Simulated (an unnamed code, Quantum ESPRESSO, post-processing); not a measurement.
# 1T-SiS2, layer by layer, part 3 of 8

What does each added layer of 1T-SiS2 bring in screening, and what does it do to the gap?

Quantum ESPRESSO 7.5; plane-wave DFT, RPBE, GBRV ultrasoft pseudopotentials made under PBE; geometry by the unnamed code with PAW datasets.

So far. Step 3 (Ground state, 1 layer: no field): The run needed 11 iterations to bring the estimated error under 1e-09 Ry; the largest force on any atom, held or free, is 0.06 eV/Å. Step 6 (Electrostatic potential, 1 layer): The slope in the vacuum is 0.100 eV/Å for an applied 0.10 V/Å, as it should be.

### Step 7. Band structure, 1 layer: no field

A bands run reads the converged density and follows the path given under K_POINTS.

File n1.f0.bands.in:

```
&control
  prefix = 'n1.f0.bands'
  outdir = './out'
  pseudo_dir = './pseudo'
  calculation = 'bands'
  tefield = .true.
  dipfield = .true.
/
&system
  ibrav = 0
  nat = 3
  ntyp = 2
  ecutwfc = 40
  ecutrho = 200
  input_dft = 'rpbe'
  occupations = 'smearing'
  smearing = 'fd'
  degauss = 0.004
  edir = 3
  emaxpos = 0.97
  eopreg = 0.04
  eamp = 0.0
  nbnd = 12
/
&electrons
  conv_thr = 1e-07
  mixing_beta = 0.4
  electron_maxstep = 120
  mixing_mode = 'local-TF'
/
ATOMIC_SPECIES
  S   32.0600  s_pbe_v1.4.uspp.F.UPF
  Si  28.0850  si_pbe_v1.uspp.F.UPF
CELL_PARAMETERS angstrom
  3.29997924577640 0.00000000000000 0.00000000000000
  -1.64998962288820 2.85786585880378 0.00000000000000
  0.00000000000000 0.00000000000000 18.78885438200000
ATOMIC_POSITIONS crystal
  S   0.666666666667 0.333333333333 0.429540575772
  Si  -0.000000000000 -0.000000000000 0.499999999889
  S   0.333333333333 0.666666666667 0.570459424339
K_POINTS crystal_b
4
  0.0000000000 0.0000000000 0.0000000000 12
  0.5000000000 0.0000000000 0.0000000000 12
  0.3333333333 0.3333333333 0.0000000000 12
  0.0000000000 0.0000000000 0.0000000000 1
```

Launch:

```
$ cp -r out/n1.f0.save out/n1.f0.bands.save
$ cp out/n1.f0.xml out/n1.f0.bands.xml
$ OMP_NUM_THREADS=1 mpirun -n 4 pw.x -nk 4 -in n1.f0.bands.in > n1.f0.bands.out
```

Log:

```text
[banner, memory and clock lines left out]
Program PWSCF v.7.5 starts

          URL

     Presently no symmetry can be used with electric field

     IMPORTANT: XC functional enforced from input :
     Exchange-correlation= RPBE
                           (   1   4  44   4   0   0   0)
     Any further DFT definition will be discarded
     Please, verify this is what you really want

     Atomic positions and unit cell read from directory:
     ./out/n1.f0.bands.save/

     G-vector sticks info

     bravais-lattice index     =            0
     lattice parameter (alat)  =       6.2361  a.u.
     unit-cell volume          =    1195.7763 (a.u.)^3
     number of atoms/cell      =            3
     number of atomic types    =            2
     number of electrons       =        16.00
     number of Kohn-Sham states=           12
     kinetic-energy cutoff     =      40.0000  Ry
     charge density cutoff     =     200.0000  Ry
     Exchange-correlation= RPBE
                           (   1   4  44   4   0   0   0)

     celldm(1)=   6.236057  celldm(2)=   0.000000  celldm(3)=   0.000000
     celldm(4)=   0.000000  celldm(5)=   0.000000  celldm(6)=   0.000000

     crystal axes: (cart. coord. in units of alat)
               a(1) = (   1.000000   0.000000   0.000000 )
               a(2) = (  -0.500000   0.866025   0.000000 )
               a(3) = (   0.000000   0.000000   5.693628 )

     reciprocal axes: (cart. coord. in units 2 pi/alat)
               b(1) = (  1.000000  0.577350 -0.000000 )
               b(2) = (  0.000000  1.154701  0.000000 )
               b(3) = (  0.000000 -0.000000  0.175635 )

     PseudoPot. # 1 for S  read from file:
     ./pseudo/s_pbe_v1.4.uspp.F.UPF
     Pseudo is Ultrasoft + core correction, Zval =  6.0
     Generated by new atomic code, or converted to UPF format
     Using radial grid of  907 points,  6 beta functions with:
                l(1) =   0
                l(2) =   0
                l(3) =   1
                l(4) =   1
                l(5) =   2
                l(6) =   2
     Q(r) pseudized with  8 coefficients,  rinner =    1.300   1.300   1.300
                                                       1.300   1.300

     PseudoPot. # 2 for Si read from file:
     ./pseudo/si_pbe_v1.uspp.F.UPF
     Pseudo is Ultrasoft + core correction, Zval =  4.0
     Generated by new atomic code, or converted to UPF format
     Using radial grid of  899 points,  6 beta functions with:
                l(1) =   0
                l(2) =   0
                l(3) =   1
                l(4) =   1
                l(5) =   2
                l(6) =   2
     Q(r) pseudized with  8 coefficients,  rinner =    0.900   0.900   0.900
                                                       0.900   0.900

     atomic species   valence    mass     pseudopotential
     S                 6.00    32.06000     S ( 1.00)
     Si                4.00    28.08500     Si( 1.00)

     No symmetry found

   Cartesian axes

     site n.     atom                  positions (alat units)
         1        S      tau(   1) = (   0.5000000   0.2886751   2.4456443  )
         2        Si     tau(   2) = (   0.0000000   0.0000000   2.8468140  )
         3        S      tau(   3) = (  -0.0000000   0.5773503   3.2479838  )

     number of k points=    37  Fermi-Dirac smearing, width (Ry)=  0.0040
                       cart. coord. in units 2pi/alat
        k(    1) = (   0.0000000   0.0000000   0.0000000), wk =   0.0540541
        k(    2) = (   0.0416667   0.0240563   0.0000000), wk =   0.0540541
        k(    3) = (   0.0833333   0.0481125   0.0000000), wk =   0.0540541
        k(    4) = (   0.1250000   0.0721688   0.0000000), wk =   0.0540541
        k(    5) = (   0.1666667   0.0962250   0.0000000), wk =   0.0540541
        k(    6) = (   0.2083333   0.1202813   0.0000000), wk =   0.0540541
        k(    7) = (   0.2500000   0.1443376   0.0000000), wk =   0.0540541
        k(    8) = (   0.2916667   0.1683938   0.0000000), wk =   0.0540541
        k(    9) = (   0.3333333   0.1924501   0.0000000), wk =   0.0540541
        k(   10) = (   0.3750000   0.2165064   0.0000000), wk =   0.0540541
        k(   11) = (   0.4166667   0.2405626   0.0000000), wk =   0.0540541
        k(   12) = (   0.4583333   0.2646189   0.0000000), wk =   0.0540541
        k(   13) = (   0.5000000   0.2886751   0.0000000), wk =   0.0540541
        k(   14) = (   0.4861111   0.3127314   0.0000000), wk =   0.0540541
        k(   15) = (   0.4722222   0.3367877   0.0000000), wk =   0.0540541
        k(   16) = (   0.4583333   0.3608439   0.0000000), wk =   0.0540541
        k(   17) = (   0.4444444   0.3849002   0.0000000), wk =   0.0540541
        k(   18) = (   0.4305556   0.4089564   0.0000000), wk =   0.0540541
        k(   19) = (   0.4166667   0.4330127   0.0000000), wk =   0.0540541
        k(   20) = (   0.4027778   0.4570690   0.0000000), wk =   0.0540541
        k(   21) = (   0.3888889   0.4811252   0.0000000), wk =   0.0540541
        k(   22) = (   0.3750000   0.5051815   0.0000000), wk =   0.0540541
        k(   23) = (   0.3611111   0.5292377   0.0000000), wk =   0.0540541
        k(   24) = (   0.3472222   0.5532940   0.0000000), wk =   0.0540541
        k(   25) = (   0.3333333   0.5773503   0.0000000), wk =   0.0540541
        k(   26) = (   0.3055556   0.5292377   0.0000000), wk =   0.0540541
        k(   27) = (   0.2777778   0.4811252   0.0000000), wk =   0.0540541
        k(   28) = (   0.2500000   0.4330127   0.0000000), wk =   0.0540541
        k(   29) = (   0.2222222   0.3849002   0.0000000), wk =   0.0540541
        k(   30) = (   0.1944444   0.3367877   0.0000000), wk =   0.0540541
        k(   31) = (   0.1666667   0.2886751   0.0000000), wk =   0.0540541
        k(   32) = (   0.1388889   0.2405626   0.0000000), wk =   0.0540541
        k(   33) = (   0.1111111   0.1924501   0.0000000), wk =   0.0540541
        k(   34) = (   0.0833333   0.1443376   0.0000000), wk =   0.0540541
        k(   35) = (   0.0555556   0.0962250   0.0000000), wk =   0.0540541
        k(   36) = (   0.0277778   0.0481125   0.0000000), wk =   0.0540541
        k(   37) = (   0.0000000   0.0000000   0.0000000), wk =   0.0540541

     Dense  grid:    56961 G-vectors     FFT dimensions: (  30,  30, 160)

     Smooth grid:    41051 G-vectors     FFT dimensions: (  25,  25, 144)

     The potential is recalculated from file :
     ./out/n1.f0.bands.save/charge-density

     negative rho (up, down):  3.641E-04 0.000E+00

     Adding external electric field

     Computed dipole along edir(3) :
        Dipole               -0.0000 Ry au,         -0.0000 Debye
        Dipole field         -0.0000 Ry au,

        Potential amp.        0.0000 Ry
        Total length         34.0856 bohr

     Starting wfcs are   12 randomized atomic wfcs

     Band Structure Calculation
     Davidson diagonalization with overlap

     ethr =  6.25E-10,  avg # of iterations = 55.9

     End of band structure calculation

          k = 0.0000 0.0000 0.0000 (  5159 PWs)   bands (ev):

   -17.7140 -15.1316  -7.9204  -3.6447  -2.9881  -2.9881  -2.9272  -2.9272
     1.3484   2.0571   2.6731   2.6731

          k = 0.0417 0.0241 0.0000 (  5135 PWs)   bands (ev):

   -17.6883 -15.1137  -7.9083  -3.6510  -3.3460  -3.2235  -2.8910  -2.7476
     1.4595   2.1968   2.6363   2.7242

          k = 0.0833 0.0481 0.0000 (  5125 PWs)   bands (ev):

   -17.6115 -15.0604  -7.8751  -4.0381  -3.5760  -3.5208  -3.1271  -2.6124
     1.6133   2.4063   2.8017   2.8750

          k = 0.1250 0.0722 0.0000 (  5117 PWs)   bands (ev):

   -17.4843 -14.9742  -7.8317  -4.7832  -3.8323  -3.5892  -3.5035  -2.5537
     1.4855   2.6339   3.1139   3.2418

          k = 0.1667 0.0962 0.0000 (  5105 PWs)   bands (ev):

   -17.3080 -14.8590  -7.8046  -5.5519  -4.1407  -4.0514  -3.4902  -2.5635
     1.1491   2.9089   3.4135   3.6127

          k = 0.2083 0.1203 0.0000 (  5087 PWs)   bands (ev):

   -17.0847 -14.7215  -7.8566  -6.2443  -4.5494  -4.4328  -3.4404  -2.6246
     0.7500   3.0759   3.6589   3.7290

          k = 0.2500 0.1443 0.0000 (  5129 PWs)   bands (ev):

   -16.8174 -14.5717  -8.1017  -6.7493  -4.9825  -4.6991  -3.3968  -2.7165
     0.3453   3.0637   3.6158   4.0092

          k = 0.2917 0.1684 0.0000 (  5113 PWs)   bands (ev):

   -16.5109 -14.4249  -8.5673  -7.0674  -5.2762  -4.9329  -3.3712  -2.8210
    -0.0380   2.9557   3.4540   4.2164

          k = 0.3333 0.1925 0.0000 (  5107 PWs)   bands (ev):

   -16.1722 -14.3030  -9.1052  -7.3525  -5.3846  -5.1294  -3.3735  -2.9231
    -0.3829   2.8508   3.2319   4.3433

          k = 0.3750 0.2165 0.0000 (  5117 PWs)   bands (ev):

   -15.8126 -14.2344  -9.5920  -7.6581  -5.3400  -5.2851  -3.4086  -3.0123
    -0.6744   2.7870   3.0266   4.4077

          k = 0.4167 0.2406 0.0000 (  5105 PWs)   bands (ev):

   -15.4516 -14.2469  -9.9636  -7.9382  -5.3979  -5.2208  -3.4707  -3.0807
    -0.8970   2.7479   2.8993   4.3688

          k = 0.4583 0.2646 0.0000 (  5114 PWs)   bands (ev):

   -15.1296 -14.3432 -10.1896  -8.1347  -5.4661  -5.1041  -3.5356  -3.1236
    -1.0367   2.6908   2.8862   4.1691

          k = 0.5000 0.2887 0.0000 (  5116 PWs)   bands (ev):

   -14.9682 -14.4269 -10.2642  -8.2055  -5.4889  -5.0554  -3.5645  -3.1382
    -1.0843   2.6635   2.8993   4.0897

          k = 0.4861 0.3127 0.0000 (  5104 PWs)   bands (ev):

   -14.9624 -14.4224 -10.2647  -8.1975  -5.5504  -5.0631  -3.5495  -3.1734
    -1.0249   2.7219   2.9141   4.0976

          k = 0.4722 0.3368 0.0000 (  5104 PWs)   bands (ev):

   -14.9453 -14.4092 -10.2667  -8.1733  -5.7180  -5.0884  -3.5129  -3.2705
    -0.8571   2.8891   2.9594   4.1216

          k = 0.4583 0.3608 0.0000 (  5114 PWs)   bands (ev):

   -14.9169 -14.3879 -10.2716  -8.1331  -5.9544  -5.1382  -3.4703  -3.4070
    -0.6086   3.0384   3.1443   4.1638

          k = 0.4444 0.3849 0.0000 (  5118 PWs)   bands (ev):

   -14.8778 -14.3600 -10.2814  -8.0771  -6.2224  -5.2231  -3.5527  -3.4319
    -0.3170   3.1554   3.4552   4.1257

          k = 0.4306 0.4090 0.0000 (  5108 PWs)   bands (ev):

   -14.8286 -14.3273 -10.2987  -8.0056  -6.4929  -5.3539  -3.6782  -3.4020
    -0.0224   3.3116   3.7722   4.0386

          k = 0.4167 0.4330 0.0000 (  5120 PWs)   bands (ev):

   -14.7703 -14.2926 -10.3263  -7.9190  -6.7442  -5.5347  -3.7638  -3.3824
     0.2383   3.4838   4.0177   4.0327

          k = 0.4028 0.4571 0.0000 (  5112 PWs)   bands (ev):

   -14.7038 -14.2595 -10.3657  -7.8179  -6.9602  -5.7585  -3.8040  -3.3742
     0.4379   3.6016   4.1585   4.2037

          k = 0.3889 0.4811 0.0000 (  5102 PWs)   bands (ev):

   -14.6307 -14.2329 -10.4161  -7.7036  -7.1302  -6.0102  -3.8042  -3.3794
     0.5670   3.6616   4.2362   4.5631

          k = 0.3750 0.5052 0.0000 (  5084 PWs)   bands (ev):

   -14.5526 -14.2184 -10.4730  -7.5786  -7.2485  -6.2717  -3.7732  -3.3999
     0.6338   3.7242   4.2714   5.0396

          k = 0.3611 0.5292 0.0000 (  5072 PWs)   bands (ev):

   -14.4718 -14.2225 -10.5279  -7.4489  -7.3143  -6.5237  -3.7194  -3.4378
     0.6579   3.8120   4.2589   5.3241

          k = 0.3472 0.5533 0.0000 (  5068 PWs)   bands (ev):

   -14.3905 -14.2518 -10.5694  -7.3346  -7.3310  -6.7354  -3.6497  -3.4943
     0.6603   3.9266   4.1889   5.3329

          k = 0.3333 0.5774 0.0000 (  5058 PWs)   bands (ev):

   -14.3118 -14.3117 -10.5856  -7.3047  -7.3047  -6.8297  -3.5694  -3.5694
     0.6583   4.0640   4.0640   5.3313

          k = 0.3056 0.5292 0.0000 (  5076 PWs)   bands (ev):

   -14.5320 -14.1746 -10.5071  -7.5526  -7.1528  -6.5850  -3.7664  -3.3952
     0.6811   3.7252   4.3872   5.3265

          k = 0.2778 0.4811 0.0000 (  5078 PWs)   bands (ev):

   -14.8695 -14.0868 -10.2627  -7.7699  -6.9194  -6.1713  -3.9916  -3.2290
     0.7587   3.3956   4.7329   5.2417

          k = 0.2500 0.4330 0.0000 (  5108 PWs)   bands (ev):

   -15.2788 -14.0699  -9.8727  -7.8171  -6.6683  -5.7057  -4.1806  -3.0992
     0.8713   3.1627   4.9702   4.9925

          k = 0.2222 0.3849 0.0000 (  5118 PWs)   bands (ev):

   -15.7132 -14.1301  -9.3779  -7.6710  -6.4669  -5.2133  -4.2527  -3.0263
     0.9824   3.0574   4.5354   4.9783

          k = 0.1944 0.3368 0.0000 (  5128 PWs)   bands (ev):

   -16.1386 -14.2554  -8.8296  -7.3402  -6.3494  -4.7156  -4.1505  -3.0161
     1.0686   3.0622   4.1399   4.6964

          k = 0.1667 0.2887 0.0000 (  5122 PWs)   bands (ev):

   -16.5327 -14.4215  -8.3088  -6.8506  -6.2440  -4.2393  -3.8971  -3.0560
     1.1385   3.0949   3.8669   4.2235

          k = 0.1389 0.2406 0.0000 (  5112 PWs)   bands (ev):

   -16.8812 -14.6021  -7.9444  -6.2359  -5.9800  -3.8247  -3.5742  -3.1114
     1.2264   3.0331   3.7549   3.7689

          k = 0.1111 0.1925 0.0000 (  5105 PWs)   bands (ev):

   -17.1751 -14.7751  -7.8076  -5.5325  -5.4549  -3.5578  -3.2612  -3.1004
     1.3642   2.8805   3.3558   3.7035

          k = 0.0833 0.1443 0.0000 (  5105 PWs)   bands (ev):

   -17.4085 -14.9239  -7.8131  -4.7847  -4.7538  -3.5119  -3.0118  -2.9525
     1.5432   2.7114   2.9763   3.5925

          k = 0.0556 0.0962 0.0000 (  5139 PWs)   bands (ev):

   -17.5775 -15.0371  -7.8619  -4.0617  -4.0127  -3.5400  -2.8554  -2.8124
     1.6463   2.5279   2.6720   3.1216

          k = 0.0278 0.0481 0.0000 (  5131 PWs)   bands (ev):

   -17.6797 -15.1077  -7.9044  -3.6559  -3.3684  -3.3527  -2.8156  -2.7886
     1.4902   2.2391   2.6198   2.7528

          k = 0.0000 0.0000 0.0000 (  5159 PWs)   bands (ev):

   -17.7140 -15.1316  -7.9204  -3.6447  -2.9881  -2.9881  -2.9272  -2.9272
     1.3484   2.0571   2.6731   2.6731

     XML data file, pseudopotentials, collected wavefunctions

Note: The following floating-point exceptions are signalling: IEEE_UNDERFLOW_FLAG
Note: The following floating-point exceptions are signalling: IEEE_UNDERFLOW_FLAG
Note: The following floating-point exceptions are signalling: IEEE_UNDERFLOW_FLAG
Note: The following floating-point exceptions are signalling: IEEE_UNDERFLOW_FLAG
```

Numbers from this step:

| Item | Value |
| --- | --- |
| dipole along the normal | 0 e·Å |
| valence top, on the run's zero | -2.554 eV |
| conduction bottom, on the run's zero | -1.084 eV |
| gap by band count | 1.469 eV |

Band numbers count within the set of bands kept for display. The electronic bands at the labelled points (eV, zero at the highest filled level of the SCF mesh; v1 is the highest filled band, c1 the lowest empty one):

```
  point     v4     v3     v2     v1    c1    c2    c3    c4
      Γ  -0.42  -0.42  -0.36  -0.36  3.91  4.62  5.24  5.24
halfway  -2.42  -2.14  -0.83  -0.15  2.91  5.63  6.18  6.57
      M  -2.93  -2.49  -1.00  -0.57  1.48  5.23  5.46  6.65
halfway  -4.18  -2.97  -1.20  -0.82  2.80  6.05  6.58  6.60
      K  -4.74  -4.27  -1.01  -1.01  3.22  6.63  6.63  7.90
halfway  -3.68  -1.68  -1.33  -0.49  3.70  5.66  6.43  6.79
      Γ  -0.42  -0.42  -0.36  -0.36  3.91  4.62  5.24  5.24
```

The electronic bands as a text plot (rows in eV, shown from -8.0 to 5.2 only):

```
    5.0 |++++++              +                              +++++
    4.4 |+  +                                               ++  +
    3.9 |+++ ++++                                 ++++++++++  +++
    3.3 |        +                   +++++++++++++
    2.8 |         ++++            +++
    2.2 |             ++        ++
    1.7 |               ++++++++
    1.1 |
    0.6 |
    0.0 | ************                                      ****
   -0.5 |****       ************   ***      *********************
   -1.1 |***********    ********************        *************
   -1.7 |   *  ***                          **********      **
   -2.2 |    **  *****                            **      **
   -2.8 |      **   ****************            **      **
   -3.3 |                      **   **        **      **
   -3.9 |        *               **   **  **************
   -4.4 |         ****             ***  ******      **
   -5.0 |             ***            *********  ****
   -5.5 |***********     ************         **    *************
   -6.1 |           **                            **
   -6.6 |             **                        **
   -7.2 |               ***                   **
   -7.7 |                  *************  ****
         Γ                   M           K                      Γ
```

Along this path the valence top lies between Γ and M and the conduction bottom at M.

### Step 8. Polarisability from the dipole between 0 and 0.1 V/A, 1 layer

Read from the output:

```
change of slope in the vacuum : 0.10000 eV/Å
polarisability a cell         : 3.427 Å³
sheet polarisability 4πα/A    : 4.566 Å
```

Table of change of the potential energy, second field less first by z:

z (Å), change of the potential energy, second field less first (eV) and a bar from the least value:
```
      0.0     -0.355 #######
      0.5     -0.660 
      1.0     -0.610 #
      1.5     -0.560 ##
      2.0     -0.510 ###
      2.5     -0.460 #####
      3.0     -0.410 ######
      3.5     -0.360 #######
      4.0     -0.310 ########
      4.5     -0.260 #########
      5.0     -0.211 ##########
      5.5     -0.161 ############
      6.0     -0.114 #############
      6.5     -0.070 ##############
      7.0     -0.036 ##############
      7.5     -0.017 ###############
      8.0     -0.009 ###############
      8.5     -0.007 ###############
      9.0     -0.006 ###############
      9.5      0.002 ###############
     10.0      0.007 ###############
     10.5      0.008 ###############
     11.0      0.012 ################
     11.5      0.024 ################
     12.0      0.050 ################
     12.5      0.089 #################
     13.0      0.135 ##################
     13.5      0.184 ####################
     14.0      0.233 #####################
     14.5      0.283 ######################
     15.0      0.333 #######################
     15.5      0.383 ########################
     16.0      0.433 #########################
     16.5      0.483 ###########################
     17.0      0.533 ############################
     17.5      0.583 #############################
     18.0      0.633 ##############################
     18.5      0.163 ###################
```

(Part 3 of 8 ends here.)

[Logs are printed without paths, hosts, clocks, repeated set-up lines and the standing remarks that a program may print on its own settings, such as how far it seeks lower states.]

[Hosts, paths, dates, database ids (printed as entryN), source tags and the programs' standing remarks are cut or masked in the printed files.]

[Maps of the electrostatic potential energy from the unnamed code leave out the sawtooth potential of an applied field or a dipole correction, so their vacuum need not be flat; planar profiles and work functions include it.]
